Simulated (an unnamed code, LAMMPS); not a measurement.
# How settings change the result for liquid Al2O3 at 3000 K (125 atoms), part 2 of 2

One fixed geometry of liquid Al2O3 at 3000 K (125 atoms) is solved on a ladder of settings. A setting counts as converged where the r.m.s. difference of forces stays under 1 % of the r.m.s. force.

unnamed code; Kohn-Sham DFT, PBE, PAW (set soft_2), plane waves.

The cell: 50 Al and 75 O. The starting topology of bonds comes from the classical model. Sampling is at Γ alone, for a cell whose shortest periodic width is 12 Å.

So far. Step 9 (Support functions high): Forces differ from the reference by 1.1 meV/Å r.m.s., 0.037 % of their size, well within a tolerance of 1 %; the energy by -4.8 meV/atom. It took 9 min and 19 cycles; the reference's time can't be set against it, since the two runs asked for unlike analyses. Step 10 (A changed input): The fault in the input: a lattice far too small (crystal.lattice = [[9.20336, 0.0, 0.0], [0.0, 9.20336, 0.0], [0.0, 0.0, 9.20336]]). The fix is to restore the lattice.

## Step 12: The reference in detail

The comparisons rest on this run, so its electronic structure is set out here.

Length of the force by element:

```
element  coordination  atoms  mean length of the force (eV/Å)  spread  least  most
     Al           all     50                             4.69    2.87  0.817  13.1
      O           all     75                             3.99    2.74  0.761  13.8
```

Löwdin charges by element (they lack the spilled electrons, 0.043 e an atom on average):

```
element  coordination  atoms  mean charge (e)  spread   least    most
     Al           all     50             1.34   0.035    1.26    1.45
      O           all     75           -0.823  0.0301  -0.882  -0.756
```

Density of states as counts of states in windows of 1 eV (from the Fermi level), total and the larger projections:

```csv
from (eV),to (eV),total,O p,Al p,Al s
-14,-10,0.0,0.0,0.0,0.0
-10,-9,1.7,1.3,0.1,0.2
-9,-8,25.2,18.8,2.1,3.6
-8,-7,40.2,30.9,4.0,4.2
-7,-6,52.8,41.9,6.2,3.2
-6,-5,66.6,55.3,7.5,1.9
-5,-4,70.4,61.0,6.1,1.3
-4,-3,72.8,65.4,4.4,0.9
-3,-2,69.4,64.3,2.8,0.6
-2,-1,36.7,34.5,1.1,0.2
-1,0,14.4,13.4,0.5,0.1
0,1,2.0,0.2,0.2,1.1
1,2,8.0,1.9,2.7,2.4
2,3,15.8,3.4,5.5,4.5
3,4,25.9,5.0,11.1,6.0
4,5,29.5,5.1,14.4,5.7
```

Between -22 and -14 eV lie 150 more states.

The levels nearest the highest filled one (over half full), pooled over k-points and spins:

```csv
level less the highest filled one (eV),occupation
-0.508,2
-0.483,2
-0.279,2
-0.214,2
-0.178,2
0,1.99
0.574,0.007
1.67,0
1.83,0
1.95,0
2.11,0
2.45,0
```

Electrostatic potential energy in the bc plane at fractional x = 0.306, with atoms of Al and O within 0.2 Å of it. With pseudopotentials it is smooth inside the atoms' cores, unlike the true potential.

Ten even steps from '0' (-32 eV) to '9' (11 eV), each cell a mean:
```
00288788988899999998888768999993
23699998865568988987678889999997
89999998645556510476557899999999
99999998646656400376567899999999
97689998754457865888778999999999
60039999887789999998401699999999
61028999999999999997100599999999
86455688999999999988634899999999
75575478999999999988778898877888
75565578999999999988777887555578
87654478999998999998863366577557
88860017888732699999830026566468
99961016667732698889961148766788
88887677667888998888876678866888
55678998778999998888754457500486
55468999999999999998745546500464
66568999999999999999865557877864
45545899999999999999842478999975
77500599999999999999700179999988
99732699999999999988842488999999
99865578998999999888887777889999
98656657731599999988886556789999
98657756720499999999887556889999
22565557887899999999988767899996
```
Columns run along b (11.5 Å; values clipped at the 3rd and 97th percentile), rows up along c (11.5 Å). Atoms in or near the plane, at fractional coordinates: Al at (0.15, 0.07), Al at (0.03, 0.32), Al at (0.10, 0.62), Al at (0.87, 0.55), O at (0.16, 0.49), O at (0.71, 0.51), O at (0.02, 0.97), O at (0.06, 0.75), O at (0.49, 0.86), O at (0.67, 0.73).

ELF in the bc plane at fractional x = 0.306, with atoms of Al and O within 0.2 Å of it. It is the smooth field of the valence electrons, not physical close to the nuclei.

Ten even steps from '_' (0.00) to '@' (0.84), each cell a mean:
```
++++@@%%--....::--++**++::....::..........::++%%@@%%**..__::##@@
@@@@@@**::____..::::::....==##%%%%**--....::**##%%##==..__::**@@
++++--..________..______..##@@%%%%@@%%==__..------::..______::==
..::::::..______________..##@@##**@@##--..----..________________
##@@@@%%**::____..______..++@@@@@@##--::**%%%%**--__________..==
@@%%##@@%%++..____....____::==**++::..**@@%%@@@@##::________::**
@@@@%%@@@@**--______________________--%%@@++##@@##::________..**
##@@##++++==::______________________::**@@@@@@%%==____::::..__--
----________....____________________..::====--::____..--==--....
::______..++++--..__..--==--..________..::--======::__......::::
....--##@@@@%%**::__--##@@@@##::______::**@@@@@@@@##..______..::
....**@@%%**%%%%==..++@@@@@@@@##::____::##@@****@@@@--______....
__..**@@%%**@@@@++..**@@@@@@@@%%==..__..++@@@@@@@@++::==++==::..
....==##@@@@%%##--__==%%@@%%##**::____..::**@@%%==::++%%@@%%++::
..__::------::....__..--==--::..____......::::....**@@%%%%@@%%++
______....______..::..________....______..______..%%@@%%%%@@@@==
____::****==..__......______..::::..__..==##**--..--##%%@@@@%%::
::++%%@@@@%%++..____________..::::____==%%@@@@@@**....--++++--..
++%%@@%%%%@@##::____________________..**@@@@##@@%%==____........
==##@@@@@@@@**..__::----::__________..++%%@@@@@@%%++..________..
..::++####++..::++%%%%%%**--..______....--++####++--..__________
......________++@@@@@@@@%%++::____..::::....::::::::::..______..
%%##++..____..**@@@@%%@@%%++..__..--++==::..::++####++..____--##
@@@@@@**..__..==##%%@@%%**::______::====::..==%%@@@@**::__..**@@
```
Columns run along b (11.5 Å), rows up along c (11.5 Å). Atoms in or near the plane, at fractional coordinates: Al at (0.15, 0.07), Al at (0.03, 0.32), Al at (0.10, 0.62), Al at (0.87, 0.55), O at (0.16, 0.49), O at (0.71, 0.51), O at (0.02, 0.97), O at (0.06, 0.75), O at (0.49, 0.86), O at (0.67, 0.73).

Mean Löwdin charges: Al +1.34, O -0.82 e (they miss 0.90 % of the electrons, so they add up to more than the cell's charge). The largest share in the top eV of filled states is O p (95 % of the projected weight), and in the lowest eV of empty states Al s (50 % of the projected weight).

## Step 13: Structure statistics

Bonds and neighbours are counted at the geometry of the runs.

Density 2.78 g/cm³, 12.18 Å³ an atom.

Pair distribution functions g(r), in bins of 0.1 Å:

```csv
r (Å),total,O-O,O-Al,Al-Al
1.35,0.00,0.00,0.00,0.00
1.45,0.28,0.00,0.59,0.00
1.55,0.78,0.00,1.61,0.00
1.65,1.93,0.00,4.02,0.00
1.75,2.12,0.00,4.42,0.00
1.85,2.04,0.00,4.24,0.00
1.95,0.85,0.00,1.78,0.00
2.05,0.48,0.00,1.01,0.00
2.15,0.30,0.00,0.63,0.00
2.25,0.36,0.25,0.57,0.00
2.35,0.67,0.93,0.70,0.00
2.45,0.85,1.50,0.65,0.00
2.55,1.07,1.99,0.65,0.30
2.65,1.10,1.71,0.46,1.65
2.75,0.95,1.54,0.34,1.42
2.85,1.18,2.12,0.28,1.79
2.95,0.96,1.74,0.22,1.45
3.05,1.00,1.67,0.35,1.47
3.15,1.24,1.79,0.52,2.14
3.25,1.16,1.22,0.83,2.02
3.35,0.91,0.96,0.78,1.22
3.45,1.20,0.91,1.20,1.86
3.55,0.99,0.85,1.13,0.92
3.65,1.07,0.68,1.31,1.24
3.75,0.83,0.61,0.90,1.10
3.85,0.95,0.61,1.18,1.04
3.95,0.92,0.61,1.24,0.68
4.05,0.86,0.69,1.10,0.53
4.15,0.96,0.62,1.29,0.73
4.25,0.95,0.71,1.29,0.43
4.35,1.08,0.80,1.36,0.87
4.45,1.14,0.76,1.48,0.93
4.55,0.98,0.96,1.08,0.75
4.65,1.06,1.01,1.15,0.90
4.75,1.05,1.18,1.02,0.82
4.85,1.06,1.32,0.91,0.95
4.95,1.00,1.20,0.83,1.07
5.05,0.97,1.03,0.98,0.83
5.15,1.01,1.27,0.87,0.84
5.25,0.94,0.97,0.95,0.88
5.35,1.08,1.22,0.85,1.49
5.45,0.94,1.12,0.67,1.37
5.55,0.97,1.08,0.84,1.10
5.65,1.07,1.21,0.96,1.09
```

Bonds by pair of elements; cutoffs follow the first minimum of g(r), held within bounds set by covalent radii, and pairs that aren't listed don't count as bonded:

```csv
pair A-B,cutoff (Å),bonds,mean length (Å),spread (Å),shortest (Å),B about A,A about B
O-Al,2.23,181,1.81,0.162,1.45,2.41,3.62
```

The cutoff for O-Al falls short of the minimum of g(r), so counts run low and odd coordinations can be artefacts.

How many atoms have how many bonded neighbours:

```csv
element,mean,1,2,3,4,5
Al,3.62,0,1,20,26,3
O,2.41,3,38,34,0,0
```

Oxygen atoms by the number of network formers (Si, P, Ge, B, Al, As, Ga) bound to them:

```
network formers bound to O  O atoms  per cent
                         0        0         0
                         1        3         4
                         2       38      50.7
                         3       34      45.3
```

Network units: each former by its oxygen neighbours and how many of them bridge to another former:

```
former  O neighbours  bridging O  atoms
    Al             2           2      1
    Al             3           2      1
    Al             3           3     19
    Al             4           3      1
    Al             4           4     25
    Al             5           4      1
    Al             5           5      2
```

Rings of the network by King's shortest-path rule, up to 12 atoms, one path for each pair of neighbours; H, halogens, alkali and alkaline-earth atoms are left out, and the last column divides by all other atoms, bonded or not:

```csv
ring size (atoms),rings,per network atom
4,8,0.064
6,9,0.072
8,25,0.2
10,34,0.272
12,33,0.264
```

First main peaks of g(r), for some of the pairs, lie near 1.8 Å (O-Al). 51 % of the oxygens bridge two formers (Al) and 4 % are non-bridging; 45 % join three. The commonest Al unit has 4 oxygens, 4 of them shared with other formers (25 of 50 atoms). Rings of 10 atoms are the most common (31 % of those counted); sizes run from 4 to 12, where the search stops.

The surroundings of O105, which bears the longest force, nearest first, numbered as they follow in the input and with coordinates relative to it.

| atom | x | y | z | distance (Å) | bonds | Löwdin charge (e) | Fx | Fy | Fz (eV/Å) |
| --- | --- | --- | --- | --- | --- | --- | --- | --- | --- |
| O105 | 0.00 | 0.00 | 0.00 | 0.00 | 2 | -0.86 | -1.82 | -11.24 | 7.84 |
| Al35 | 0.16 | 1.15 | -0.88 | 1.45 | 4 | 1.39 | -0.02 | 8.30 | -10.09 |
| Al12 | -0.88 | -1.22 | 1.01 | 1.81 | 3 | 1.35 | 2.16 | 7.20 | 1.55 |
| Al5 | 2.32 | -0.22 | -0.37 | 2.36 | 3 | 1.37 | -0.26 | -2.53 | 1.65 |
| O55 | 0.53 | -1.11 | 2.17 | 2.49 | 2 | -0.79 | 1.13 | -0.11 | 1.56 |
| O71 | 1.77 | 0.85 | -1.58 | 2.52 | 3 | -0.85 | 0.61 | -1.77 | 2.02 |
| O60 | -1.35 | 1.61 | -1.53 | 2.60 | 2 | -0.81 | -2.14 | 0.95 | -0.25 |
| O94 | 0.62 | 2.66 | -0.38 | 2.76 | 2 | -0.86 | -1.63 | 2.29 | -1.83 |
| O52 | 2.06 | 1.33 | 1.62 | 2.94 | 2 | -0.83 | -0.06 | 0.74 | -2.27 |
| O51 | -2.98 | -0.34 | 0.70 | 3.08 | 2 | -0.87 | 10.21 | 3.57 | -7.68 |
| O76 | 2.36 | -2.03 | 0.18 | 3.12 | 3 | -0.80 | -1.94 | 1.09 | -0.30 |
| O56 | -1.48 | -2.67 | 0.72 | 3.14 | 3 | -0.84 | -0.99 | -1.40 | -3.96 |
| Al24 | 1.25 | 2.76 | 1.09 | 3.22 | 3 | 1.38 | 0.03 | -4.29 | 0.88 |

The column of bonds counts only the pairs O-Al within 2.23 Å; other neighbours, such as metal atoms beside each other in a compound, aren't counted, and periodic images can show an atom twice.

## Step 14: Summary of results

```
free energy per atom                             : -556.1319 eV/atom
pressure                                         : 7.95 GPa
r.m.s. force component                           : 2.953 eV/Å
gap (highest filled to lowest empty level) : 0.5735 eV
wall time of the 8 DFT runs                      : 15 min
```

Tightening the reference moves its forces by 0.029 % with a cutoff of 600 eV, within the tolerance. No finished run tests a denser k-mesh on its own, so convergence there is open. Of the other numerical variants, support functions high (0.037 %) stays within 1 % of the reference; cutoff 250 eV (7.2 %) lies over 1 %. Among the changes of functional, dispersion, potentials or spin set against this reference, functional HSE06 moves the forces most, by 192 meV/Å r.m.s. (6.5 %). At 125 atoms the run with support functions high takes roughly 30 times the time of plane waves (whose run also made extra analyses, so the like-for-like ratio is larger), in 19 SCF cycles against 12. In energy the support functions at preset levels lie below plane waves at 420 eV. Their grid holds more waves than that cutoff, so part of the difference is likely the reference's own basis error. The gap changes by +1.37 eV with HSE06.

The highest filled and lowest empty levels differ by 0.574 eV (at Γ alone); a semilocal functional tends to put such gaps too low. In a disordered cell it changes from sample to sample and from frame to frame. 51 % of the oxygens bridge two formers (Al) and 4 % are non-bridging; 45 % join three.

**Limits.** The force components of 3.0 eV/Å r.m.s. hold both thermal displacement and the mismatch between the potential that made the cell and DFT. The pressure of 7.9 GPa is that of one thermal frame, in which the classical model's bond lengths enter as well as the volume, without the kinetic term.

Wall times in the study that this comes from, which may hold more runs than are used here (Al2O3, 125 atoms), on shared hosts:

| program | run | level | k-mesh | cutoff | hardware | wall time |
| --- | --- | --- | --- | --- | --- | --- |
| unnamed code | SCF and DOS | PBE | 1×1×1 | 420 eV | 8 threads of Arm Neoverse V2 | 18 s |
| unnamed code | SCF and DOS | PBE | 1×1×1 | 600 eV | 8 threads of Arm Neoverse V2 | 27 s |
| unnamed code | SCF and DOS | PBE+D3(BJ) | 1×1×1 | 420 eV | 8 threads of Arm Neoverse V2 | 17 s |
| unnamed code | SCF and DOS (altered settings) | PBE | 1×1×1 | 250 eV | 8 threads of Arm Neoverse V2 | 9.9 s |
| unnamed code | SCF and DOS | LDA | 1×1×1 | 420 eV | 8 threads of Arm Neoverse V2 | 16 s |
| unnamed code | SCF and DOS | HSE06 | 1×1×1 | 420 eV | 8 threads of Arm Neoverse V2 | 4.1 min |
| unnamed code | SCF and DOS | PBE, high-accuracy support functions | 1×1×1 | 631 eV | 8 threads of Arm Neoverse V2 | 9 min |
| unnamed code | SCF (altered settings) | PBE | 1×1×1 | 420 eV | 8 threads of Arm Neoverse V2 | 6.9 s |

[Logs are printed without paths, hosts, clocks, repeated set-up lines and the standing remarks that a program may print on its own settings, such as how far it seeks lower states.]

[Hosts, paths, dates, database ids (printed as entryN), source tags and the programs' standing remarks are cut or masked in the printed files.]
